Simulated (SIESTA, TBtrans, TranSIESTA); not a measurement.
# Pd(111) with the stacking steps - + - + -: electron transport, part 2 of 3

Which level of theory is enough for the transmission of Pd(111) with the stacking steps - + - + -? The current runs along the third cell vector; the first and last atoms are layers of the leads.

SIESTA 5.4.2, TranSIESTA 5.4.2 and TBtrans 5.4.2; PBE, numerical atomic orbitals (DZP), PseudoDojo norm-conserving files converted to PSML; other levels are named step by step (the session's first sound run).

So far. Step 2 (The electrode): SIESTA lists orbital radii in bohr. The longest on the lead's atoms, 7.50 bohr, is 3.97 Å, so two such orbitals overlap up to 7.94 Å; the nearest atoms of layers two apart are 9.24 Å apart. The projectors of the pseudopotentials let the Hamiltonian reach a little farther than the overlap. Step 3 (The junction at zero bias, case PBE, DZP): The open region is not held to a fixed charge; it ends 5.9e-4 electron over neutrality, which is small.

In doubt: a PseudoDojo file used here is known to give poor structures and forces, which bears on pressures, cells, forces and phonons.

## (4) Transmission at zero bias, case PBE, DZP

This step: PBE, numerical atomic orbitals (DZP), PseudoDojo norm-conserving files converted to PSML; open system by non-equilibrium Green functions (TBtrans 5.4.2).

T(E) comes from the Green function of the saved Hamiltonian with both leads attached, energy by energy.

File TBT.fdf:

```
TS.Voltage 0 eV
%block TBT.k
  18 0 0 0.0
  0 18 0 0.0
  0 0 1 0.0
%endblock TBT.k
%block TBT.Contour.line
  from -1.02 eV to 1.02 eV
  delta 0.04 eV
  method mid-rule
%endblock TBT.Contour.line
TBT.T.Bulk true
TBT.DOS.Gf true
TBT.T.Eig 0
TBT.Elecs.Eta 0.0001 eV
%include DEV.fdf
```

The run is started by

```sh
$ OMP_NUM_THREADS=1 mpirun -n 4 tbtrans TBT.fdf > dzp.tbt0.out
```

The log of the run:

```text
[set-up: chosen lines alone; mixer, timer, moment and ruler lines and repeats of a warning are left out throughout]
                           *  WELCOME TO TBtrans  *
reinit: Reading from file TBT.fdf
reinit: System Label: DEV
tbt: Number of transport k-points = 164
tbt: Electronic temperature (reference)             =  300.0000 K
tbt: No applied bias
tbt:           >> Electrodes <<
tbt: >> Left
tbt:   Chemical shift                               =    0.000000 eV
tbt:   Electronic temperature                       =  300.000000 K
tbt:   Electrode self-energy imaginary Eta          =  0.1000E-03 eV
tbt: >> Right
tbt:   Chemical shift                               =    0.000000 eV
tbt:   Electronic temperature                       =  300.000000 K
tbt:   Electrode self-energy imaginary Eta          =  0.1000E-03 eV
ts:              >> TBtrans contour <<
 Left principal cell is perfect!
 Right principal cell is perfect!
Region (12): [A]-device
  [ 4 -- 15 ]
  [ 1 -- 3 ]
  [ 4 -- 6 ]
  [ 16 -- 18 ]
  [ 13 -- 15 ]
Region (5): [TRI] device region
tbt: [memory] sum of electrode and sparse: 6.762 MB
tbt: Estimated file size of DEV.TBT.nc: 11.018 MB
[...]
Currents (ensure entire Fermi function window):
Left -> Right, V [V] / I [A]:  0.00000     V /  0.00000     A
Left -> Right, V [V] / P [W]:  0.00000     V /  0.00000     W
```

Elapsed: 56 s, on 4 MPI ranks of Arm Neoverse V2, shared host; peak memory 0.22 GiB.

This step gave:

```
transmission at the Fermi level : 0.8449
open channels of the lead       : 1.390
conductance                     : 0.8435 G₀
conductance per area            : 9.72e14 S/m²
thermopower                     : 19.42 μV/K
```

One spin. Transmission against energy, zero at the Fermi level:

| energy (eV) | transmission |
| --- | --- |
| -1.000 | 1.30 |
| -0.960 | 1.26 |
| -0.880 | 1.25 |
| -0.840 | 1.26 |
| -0.800 | 1.32 |
| -0.720 | 1.43 |
| -0.680 | 1.38 |
| -0.640 | 1.26 |
| -0.560 | 1.30 |
| -0.520 | 1.32 |
| -0.440 | 1.46 |
| -0.400 | 1.44 |
| -0.360 | 1.41 |
| -0.280 | 1.36 |
| -0.240 | 1.29 |
| -0.200 | 1.33 |
| -0.120 | 1.05 |
| -0.080 | 1.05 |
| -0.040 | 0.928 |
| 0.000 | 0.845 |
| 0.040 | 0.761 |
| 0.080 | 0.646 |
| 0.120 | 0.592 |
| 0.200 | 0.423 |
| 0.240 | 0.402 |
| 0.280 | 0.396 |
| 0.360 | 0.421 |
| 0.400 | 0.452 |
| 0.440 | 0.469 |
| 0.520 | 0.508 |
| 0.560 | 0.502 |
| 0.640 | 0.515 |
| 0.680 | 0.517 |
| 0.720 | 0.518 |
| 0.800 | 0.518 |
| 0.840 | 0.519 |
| 0.880 | 0.519 |
| 0.960 | 0.521 |
| 1.000 | 0.522 |

At the mean Fermi level; k in fractions of b1, b2. Transmission by k, the first 40 of 164 rows:

| k1 | k2 | weight | t |
| --- | --- | --- | --- |
| -0.4444 | 4.30e-17 | 0.006173 | 1.314 |
| -0.3889 | 1.05e-17 | 0.006173 | 1.412 |
| -0.3333 | 1.33e-17 | 0.006173 | 1.838 |
| -0.2778 | -1.48e-18 | 0.006173 | 1.525 |
| -0.2222 | 2.15e-17 | 0.006173 | 1.073 |
| -0.1667 | 6.67e-18 | 0.006173 | 1 |
| -0.1111 | 1.08e-17 | 0.006173 | 0.9951 |
| -0.05556 | 5.38e-18 | 0.006173 | 0.9942 |
| 0 | 0 | 0.003086 | 0.9999 |
| 0.5 | 1.16e-19 | 0.003086 | 0.352 |
| -0.4444 | 0.05556 | 0.006173 | 0.8586 |
| -0.3889 | 0.05556 | 0.006173 | 0.4577 |
| -0.3333 | 0.05556 | 0.006173 | 0.6111 |
| -0.2778 | 0.05556 | 0.006173 | 1.214 |
| -0.2222 | 0.05556 | 0.006173 | 0.9716 |
| -0.1667 | 0.05556 | 0.006173 | 0.9672 |
| -0.1111 | 0.05556 | 0.006173 | 0.9842 |
| -0.05556 | 0.05556 | 0.006173 | 0.9988 |
| 0 | 0.05556 | 0.006173 | 0.9942 |
| 0.05556 | 0.05556 | 0.006173 | 0.9942 |
| 0.1111 | 0.05556 | 0.006173 | 0.9988 |
| 0.1667 | 0.05556 | 0.006173 | 0.9842 |
| 0.2222 | 0.05556 | 0.006173 | 0.9672 |
| 0.2778 | 0.05556 | 0.006173 | 0.9713 |
| 0.3333 | 0.05556 | 0.006173 | 1.213 |
| 0.3889 | 0.05556 | 0.006173 | 0.6111 |
| 0.4444 | 0.05556 | 0.006173 | 0.4564 |
| 0.5 | 0.05556 | 0.006173 | 0.8575 |
| -0.4444 | 0.1111 | 0.006173 | 0.04632 |
| -0.3889 | 0.1111 | 0.006173 | 0.5785 |
| -0.3333 | 0.1111 | 0.006173 | 0.9918 |
| -0.2778 | 0.1111 | 0.006173 | 0.1367 |
| -0.2222 | 0.1111 | 0.006173 | 0.8738 |
| -0.1667 | 0.1111 | 0.006173 | 0.9521 |
| -0.1111 | 0.1111 | 0.006173 | 0.945 |
| -0.05556 | 0.1111 | 0.006173 | 0.9842 |
| 0 | 0.1111 | 0.006173 | 0.9951 |
| 0.05556 | 0.1111 | 0.006173 | 0.9988 |
| 0.1111 | 0.1111 | 0.006173 | 0.9951 |
| 0.1667 | 0.1111 | 0.006173 | 0.9842 |

Mulliken DOS an atom, one spin over height of the atomic layer and energy from the Fermi level.

Ten even steps from '0' (0.07 states/eV) to '9' (1.99 states/eV), each cell a mean:
```
000000000000
000000000000
000000000000
000000000000
000000000000
000000000000
000000000000
000000000000
100000000111
332122123333
556777765444
778999887767
777788777778
666666666666
555666655545
444544544444
334433443333
444433444344
544433444544
333322333334
333222233333
433333333333
```
Columns: height of the atomic layer (Å) from 7.96 to 33.0; rows upwards: energy from the Fermi level (eV) from -1 to 1.

One spin. Open channels of the lead against energy, zero at the Fermi level:

energy (eV), open channels of the lead and a bar from the least value:
```
   -1.000       1.87 ###########################
   -0.960       1.83 ##########################
   -0.880       1.72 ########################
   -0.840       1.73 ########################
   -0.800       1.79 #########################
   -0.720       1.91 ###########################
   -0.680       1.91 ###########################
   -0.640       1.89 ###########################
   -0.560       1.78 #########################
   -0.520       1.74 ########################
   -0.440       1.89 ###########################
   -0.400       1.87 ###########################
   -0.360       1.93 ############################
   -0.280       1.96 #############################
   -0.240       2.02 ##############################
   -0.200       2.04 ##############################
   -0.120       1.94 ############################
   -0.080       1.81 ##########################
   -0.040       1.58 #####################
    0.000       1.39 ##################
    0.040       1.15 #############
    0.080       1.00 ##########
    0.120       0.91 ########
    0.200       0.70 ####
    0.240       0.61 ##
    0.280       0.48 
    0.360       0.48 
    0.400       0.48 
    0.440       0.52 #
    0.520       0.52 #
    0.560       0.52 #
    0.640       0.52 #
    0.680       0.52 #
    0.720       0.52 #
    0.800       0.58 ##
    0.840       0.58 ##
    0.880       0.58 ##
    0.960       0.58 ##
    1.000       0.58 ##
```

One spin; device region. Density of states, device against energy, zero at the Fermi level; read off at these points:

| energy (eV) | density of states, device (states/eV) |
| --- | --- |
| -1.000 | 10.1 |
| -0.920 | 8.67 |
| -0.800 | 8.35 |
| -0.720 | 11.0 |
| -0.640 | 11.3 |
| -0.600 | 10.2 |
| -0.520 | 9.19 |
| -0.440 | 11.1 |
| -0.320 | 13.5 |
| -0.240 | 15.2 |
| -0.160 | 17.3 |
| -0.080 | 25.5 |
| -0.040 | 15.6 |
| 0.000 | 18.3 |
| 0.040 | 15.7 |
| 0.160 | 6.86 |
| 0.240 | 2.66 |
| 0.320 | 1.28 |
| 0.440 | 2.04 |
| 0.520 | 2.49 |
| 0.600 | 1.30 |
| 0.720 | 1.01 |
| 0.800 | 1.01 |
| 0.920 | 1.02 |
| 1.000 | 0.955 |

The conductance is 0.843 G0. By hand: With G0 = 2e²/h = 77.48 µS, G = 0.843 × 77.48 µS = 65.4 µS, a resistance of 15.3 kΩ a cell. Mott's formula S = −(π²k²T/3e) d ln T/dE has the factor 7.33 µV/K × eV at 300 K; T(−0.05 eV) = 0.9578 and T(+0.05 eV) = 0.7320 give a slope of -2.69 per eV and S ≈ 19.7 µV/K, against 19.4 from the full integral. Per area that is a resistance of 0.00103 Ω µm², or 0.401 fΩ m² once the contact resistance of the lead's 1.383 channels (thermal mean) is taken off.

## (5) The junction at zero bias, case basis DZ

This step: PBE, numerical atomic orbitals (DZ), PseudoDojo norm-conserving files converted to PSML; open system by non-equilibrium Green functions (TranSIESTA 5.4.2).

Changed here: basis DZ. A smaller basis is cheaper as a rule and a larger one more complete; the conductance shows what that is worth. The electrode was run again at this level first.

File DEV.fdf:

```
SystemLabel DEV
NumberOfAtoms 18
NumberOfSpecies 1
%block ChemicalSpeciesLabel
  1 46 Pd
%endblock ChemicalSpeciesLabel
LatticeConstant 1.0 Ang
%block LatticeVectors
  2.786001 0.000000 0.000000
  1.393000 2.412747 0.000000
  0.000000 0.000000 40.945681
%endblock LatticeVectors
AtomicCoordinatesFormat Ang
%block AtomicCoordinatesAndAtomicSpecies
  0.000000 0.000000 1.137380 1
  1.393000 0.804249 3.412140 1
  2.786001 1.608498 5.686900 1
  0.000000 0.000000 7.961660 1
  1.393000 0.804249 10.236420 1
  2.786001 1.608498 12.511180 1
  1.393000 0.804249 14.785940 1
  2.786001 1.608498 17.060700 1
  1.393000 0.804249 19.335461 1
  2.786001 1.608498 21.610221 1
  1.393000 0.804249 23.884981 1
  2.786001 1.608498 26.159741 1
  0.000000 0.000000 28.434501 1
  1.393000 0.804249 30.709261 1
  2.786001 1.608498 32.984021 1
  0.000000 0.000000 35.258781 1
  1.393000 0.804249 37.533541 1
  2.786001 1.608498 39.808301 1
%endblock AtomicCoordinatesAndAtomicSpecies
XC.Functional GGA
XC.Authors PBE
PAO.BasisSize DZ
PAO.EnergyShift 0.01 Ry
PAO.SplitNorm 0.15
Mesh.Cutoff 300 Ry
ElectronicTemperature 300 K
Spin non-polarized
MaxSCFIterations 200
SCF.MustConverge true
SCF.DM.Tolerance 0.002
SCF.H.Tolerance 0.03 eV
TS.SCF.DM.Tolerance 0.0001
TS.SCF.H.Tolerance 2.205e-04 Ry
SCF.Mixer.Method Pulay
SCF.Mixer.Weight 0.05
SCF.Mixer.History 10
WriteMullikenPop 1
%block kgrid.MonkhorstPack
  10 0 0 0.0
  0 10 0 0.0
  0 0 2 0.0
%endblock kgrid.MonkhorstPack
%block TS.Elecs
  Left
  Right
%endblock TS.Elecs
%block TS.Elec.Left
  HS ELEC.TSHS
  DM-init bulk
  chemical-potential Left
  semi-inf-direction -A3
  electrode-position 1
  bulk true
  Eta 0.0001 eV
  Out-of-core true
  tbt.Out-of-core false
%endblock TS.Elec.Left
%block TS.Elec.Right
  HS ELEC.TSHS
  DM-init bulk
  chemical-potential Right
  semi-inf-direction +A3
  electrode-position end -1
  bulk true
  Eta 0.0001 eV
  Out-of-core true
  tbt.Out-of-core false
%endblock TS.Elec.Right
%block TS.ChemPots
  Left
  Right
%endblock TS.ChemPots
%block TS.ChemPot.Left
  mu V/2
  contour.eq
    begin
      C-Left
      T-Left
    end
%endblock TS.ChemPot.Left
%block TS.Contour.C-Left
  part circle
  from -110.0 eV + V/2 to -10 kT + V/2
  points 40
  method g-legendre
%endblock TS.Contour.C-Left
%block TS.Contour.T-Left
  part tail
  from prev to inf
  points 10
  method g-fermi
%endblock TS.Contour.T-Left
%block TS.ChemPot.Right
  mu -V/2
  contour.eq
    begin
      C-Right
      T-Right
    end
%endblock TS.ChemPot.Right
%block TS.Contour.C-Right
  part circle
  from -110.0 eV - V/2 to -10 kT - V/2
  points 40
  method g-legendre
%endblock TS.Contour.C-Right
%block TS.Contour.T-Right
  part tail
  from prev to inf
  points 10
  method g-fermi
%endblock TS.Contour.T-Right
TS.Elecs.Neglect.Principal true
TS.Contours.Eq.Pole 2.5 eV
%block TS.Contours.nEq
  neq
%endblock TS.Contours.nEq
%block TS.Contour.nEq.neq
  part line
  from -|V|/2 - 5 kT to |V|/2 + 5 kT
  delta 0.02 eV
  method mid-rule
%endblock TS.Contour.nEq.neq
Diag.ParallelOverK true
SaveElectrostaticPotential true
DM.UseSaveDM true
SolutionMethod transiesta
TS.Voltage 0 eV
TS.SCF.dQ.Converge false
TS.Contours.nEq.Eta 0.005 eV
```

The run is started by

```sh
$ OMP_NUM_THREADS=1 mpirun -n 4 siesta DEV.fdf > dz.scf0.out
```

The log of the run:

```text
[...]
initatomlists: Number of atoms, orbitals, and projectors:     18   288   324
siesta: k-grid: Number of k-points = 116
ts: Voltage                                         =    0.0000 Volts
Attempting to read DM, EDM from TSDE file... Failed...
Attempting to read DM from file... Failed...
InitMesh: MESH = 30 x 30 x 432 = 388800
[...]
iscf     Eharris(eV)        E_KS(eV)     FreeEng(eV)     dDmax    Ef(eV) dHmax(eV)
[...]
ts-scf:   13   -73962.601108   -73962.645830   -73962.645830  0.000375 -5.498697  0.015637
[...]
ts-scf:   15   -73962.652842   -73962.651702   -73962.651702  0.000065 -5.498697  0.003213
ts-q:   216.234    54.238    -0.235    54.238    -0.237  0.321E-03
ts-scf:   16   -73962.651455   -73962.651579   -73962.651579  0.000033 -5.498697  0.002819
[...]
SCF Convergence by DM+H criterion
max |DM_out - DM_in|         :     0.0000327153
max |H_out - H_in|      (eV) :     0.0028194810
     Q(TS) - Q(dev)          :     0.0003209223
SCF cycle converged after 16 iterations
Total charge                  [Q]  :    324.00032
Excess charge                [dQ]  :  3.20922E-04
siesta:         Total =  -66334.905200
siesta:         Fermi =      -5.498697
Job completed
```

The job ended after 2.6 min (4 MPI ranks; peak memory 0.86 GiB).

The open region is not held to a fixed charge; it ends 3.2e-4 electron over neutrality, which is small.

## (6) T(E) at 0 V, case basis DZ

This step: PBE, numerical atomic orbitals (DZ), PseudoDojo norm-conserving files converted to PSML; open system by non-equilibrium Green functions (TBtrans 5.4.2).

TBT.fdf is that of step 4.

The run is started by

```sh
$ OMP_NUM_THREADS=1 mpirun -n 4 tbtrans TBT.fdf > dz.tbt0.out
```

The log of the run:

```text
[set-up: chosen lines alone; mixer, timer, moment and ruler lines and repeats of a warning are left out throughout]
                           *  WELCOME TO TBtrans  *
reinit: Reading from file TBT.fdf
reinit: System Label: DEV
tbt: Number of transport k-points = 164
tbt: Electronic temperature (reference)             =  300.0000 K
tbt: No applied bias
tbt:           >> Electrodes <<
tbt: >> Left
tbt:   Chemical shift                               =    0.000000 eV
tbt:   Electronic temperature                       =  300.000000 K
[...]
tbt:   Electronic temperature                       =  300.000000 K
tbt:   Electrode self-energy imaginary Eta          =  0.1000E-03 eV
ts:              >> TBtrans contour <<
 Left principal cell is perfect!
 Right principal cell is perfect!
Region (12): [A]-device
  [ 4 -- 15 ]
  [ 1 -- 3 ]
  [ 4 -- 6 ]
  [ 16 -- 18 ]
  [ 13 -- 15 ]
Region (5): [TRI] device region
tbt: [memory] sum of electrode and sparse: 3.346 MB
tbt: Estimated file size of DEV.TBT.nc: 9.294 MB
[...]
Currents (ensure entire Fermi function window):
Left -> Right, V [V] / I [A]:  0.00000     V /  0.00000     A
Left -> Right, V [V] / P [W]:  0.00000     V /  0.00000     W
```

Elapsed: 33 s, on 4 MPI ranks; peak memory 0.18 GiB.

One spin. The transmission by energy, zero at the Fermi level:

| energy (eV) | transmission |
| --- | --- |
| -1.000 | 1.45 |
| -0.920 | 1.44 |
| -0.800 | 1.45 |
| -0.720 | 1.53 |
| -0.600 | 1.49 |
| -0.520 | 1.42 |
| -0.440 | 1.49 |
| -0.320 | 1.41 |
| -0.240 | 1.33 |
| -0.160 | 1.25 |
| -0.040 | 0.903 |
| 0.000 | 0.845 |
| 0.040 | 0.762 |
| 0.160 | 0.480 |
| 0.240 | 0.397 |
| 0.320 | 0.396 |
| 0.440 | 0.460 |
| 0.520 | 0.490 |
| 0.600 | 0.506 |
| 0.720 | 0.521 |
| 0.800 | 0.520 |
| 0.920 | 0.519 |
| 1.000 | 0.520 |

The conductance is 0.837 G0, 0.74 % under that of the case PBE, DZP. Per area that is a resistance of 0.00104 Ω µm², or 0.411 fΩ m² once the contact resistance of the lead's 1.388 channels (thermal mean) is taken off.

## (7) The junction at zero bias, case energy shift 0.02 Ry

This step: PBE, numerical atomic orbitals (DZP), PseudoDojo norm-conserving files converted to PSML; open system by non-equilibrium Green functions (TranSIESTA 5.4.2).

Changed here: energy shift 0.02 Ry. The energy shift sets how far the orbitals reach: a smaller one gives longer tails, which matter for tunnelling. The electrode was run again at this level first.

Changes to DEV.fdf since step 5:

```diff
@@ -35,4 +35,4 @@
 XC.Authors PBE
-PAO.BasisSize DZ
-PAO.EnergyShift 0.01 Ry
+PAO.BasisSize DZP
+PAO.EnergyShift 0.02 Ry
 PAO.SplitNorm 0.15
```

The run is started by

```sh
$ OMP_NUM_THREADS=1 mpirun -n 4 siesta DEV.fdf > short.scf0.out
```

The log of the run:

```text
[...]
initatomlists: Number of atoms, orbitals, and projectors:     18   342   324
siesta: k-grid: Number of k-points = 116
ts: Voltage                                         =    0.0000 Volts
Attempting to read DM, EDM from TSDE file... Failed...
Attempting to read DM from file... Failed...
InitMesh: MESH = 30 x 30 x 432 = 388800
[...]
iscf     Eharris(eV)        E_KS(eV)     FreeEng(eV)     dDmax    Ef(eV) dHmax(eV)
[...]
ts-scf:   33   -73950.519792   -73950.531669   -73950.531669  0.000120 -4.680231  0.005096
[...]
ts-scf:   35   -73950.527366   -73950.527763   -73950.527763  0.000051 -4.680231  0.003869
ts-q:   215.680    53.681     0.320    53.681     0.319  0.607E-03
ts-scf:   36   -73950.525640   -73950.526692   -73950.526692  0.000033 -4.680231  0.001829
[...]
SCF Convergence by DM+H criterion
max |DM_out - DM_in|         :     0.0000332323
max |H_out - H_in|      (eV) :     0.0018287957
     Q(TS) - Q(dev)          :     0.0006068792
SCF cycle converged after 36 iterations
Total charge                  [Q]  :    324.00061
Excess charge                [dQ]  :  6.06879E-04
siesta:         Total =  -66329.459014
siesta:         Fermi =      -4.680231
Job completed
```

The job ended after 7.5 min (4 MPI ranks; peak memory 0.97 GiB).

The open region is not held to a fixed charge; it ends 6.1e-4 electron over neutrality, which is small.

## (8) Transmission at zero bias, case energy shift 0.02 Ry

This step: PBE, numerical atomic orbitals (DZP), PseudoDojo norm-conserving files converted to PSML; open system by non-equilibrium Green functions (TBtrans 5.4.2).

TBT.fdf is that of step 6.

The run is started by

```sh
$ OMP_NUM_THREADS=1 mpirun -n 4 tbtrans TBT.fdf > short.tbt0.out
```

The log of the run:

```text
[set-up: chosen lines alone; mixer, timer, moment and ruler lines and repeats of a warning are left out throughout]
                           *  WELCOME TO TBtrans  *
reinit: Reading from file TBT.fdf
reinit: System Label: DEV
tbt: Number of transport k-points = 164
tbt: Electronic temperature (reference)             =  300.0000 K
tbt: No applied bias
tbt:           >> Electrodes <<
tbt: >> Left
tbt:   Chemical shift                               =    0.000000 eV
tbt:   Electronic temperature                       =  300.000000 K
[...]
tbt:   Electronic temperature                       =  300.000000 K
tbt:   Electrode self-energy imaginary Eta          =  0.1000E-03 eV
ts:              >> TBtrans contour <<
 Left principal cell is perfect!
 Right principal cell is perfect!
Region (12): [A]-device
  [ 4 -- 15 ]
  [ 1 -- 3 ]
  [ 4 -- 6 ]
  [ 16 -- 18 ]
  [ 13 -- 15 ]
Region (5): [TRI] device region
tbt: [memory] sum of electrode and sparse: 5.881 MB
tbt: Estimated file size of DEV.TBT.nc: 11.018 MB
[...]
Currents (ensure entire Fermi function window):
Left -> Right, V [V] / I [A]:  0.00000     V /  0.00000     A
Left -> Right, V [V] / P [W]:  0.00000     V /  0.00000     W
```

Wall time 53 s (4 MPI ranks); peak memory 0.19 GiB.

One spin. Transmission against energy, zero at the Fermi level:

| energy (eV) | transmission |
| --- | --- |
| -1.000 | 1.30 |
| -0.920 | 1.28 |
| -0.880 | 1.24 |
| -0.800 | 1.31 |
| -0.720 | 1.40 |
| -0.680 | 1.42 |
| -0.640 | 1.28 |
| -0.600 | 1.34 |
| -0.520 | 1.31 |
| -0.440 | 1.43 |
| -0.400 | 1.44 |
| -0.360 | 1.38 |
| -0.320 | 1.34 |
| -0.240 | 1.33 |
| -0.160 | 1.28 |
| -0.120 | 1.06 |
| -0.040 | 0.938 |
| 0.000 | 0.822 |
| 0.040 | 0.753 |
| 0.120 | 0.598 |
| 0.160 | 0.499 |
| 0.240 | 0.402 |
| 0.320 | 0.400 |
| 0.360 | 0.435 |
| 0.440 | 0.471 |
| 0.520 | 0.498 |
| 0.600 | 0.512 |
| 0.640 | 0.516 |
| 0.720 | 0.518 |
| 0.800 | 0.519 |
| 0.880 | 0.521 |
| 0.920 | 0.523 |
| 1.000 | 0.524 |

The conductance is 0.839 G0, 0.58 % under that of the case PBE, DZP. Per area that is a resistance of 0.00103 Ω µm², or 0.415 fΩ m² once the contact resistance of the lead's 1.399 channels (thermal mean) is taken off.

[end of part 2 of 3]

[Logs are printed without paths, hosts, clocks, repeated set-up lines and the standing remarks that a program may print on its own settings, such as how far it seeks lower states.]

[Hosts, paths, dates, database ids (printed as entryN), source tags and the programs' standing remarks are cut or masked in the printed files.]

[The hand estimate by Mott's formula is printed only where it lies within 25 % of the full integral.]
